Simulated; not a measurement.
Planning a GW calculation on SiS2 (1T monolayer).

The cell holds 3 atoms: 1 Si and 2 S. Cell: a = 3.301 Å, b = 3.301 Å, c = 28.500 Å, α = 90.0°, β = 90.0°, γ = 120.0°. Vacuum lies along c.

```
Si S
1.0
     3.30073    0.00000    0.00000
    -1.65037    2.85852    0.00000
     0.00000    0.00000   28.50000
Si S
1 2
Cartesian
  0.0000 0.0000 14.2500
  0.0000 1.9057 15.5736
  1.6504 0.9528 12.9264
```

The structure was relaxed with PBE. The runs that relaxed it are not among those shown.

Runs so far (start PBE, PAW set soft_1 files, 6×6×1 mesh). Times are wall times on 4 threads of Arm Neoverse V1, shared host, good to a factor of about two.

```csv
bands summed,cutoff (eV),gap on the mesh (eV),time
93,27,2.697,9.1 s
250,54,2.766,34 s
529,90,2.886,2.4 min
```

**Question.** What should the next rung give, with 965 bands and screening to 135 eV, and where is the limit?

The error falls about as one over the bands when the cutoff rises with them. A line through the two highest rungs given predicts 2.934 eV; the run gave 2.970 eV, a miss of 0.036 eV, so the law fails here: the steps don't follow it yet. The two highest rungs put the limit near 3.073 eV, the pair below near 2.993 eV; neither can be trusted until a further rung is run.

Gaps are over the mesh's points; an edge off the mesh would be missed. Limits: not at the basis limit; coarse mesh for a sheet.

[Paths, hosts, dates, memory and timing lines, banners, echoed tables and standing remarks are left out of the program output.]

[Logs are printed without paths, hosts, clocks, repeated set-up lines and the standing remarks that a program may print on its own settings, such as how far it seeks lower states.]

[Runs of the session that timed out or met a known fault of the program may be left out.]

[Cells called generated may have been cut or substituted from an entry of the Crystallography Open Database or the Materials Project.]

[Hosts, paths, dates, database ids (printed as entryN), source tags and the programs' standing remarks are cut or masked in the printed files.]
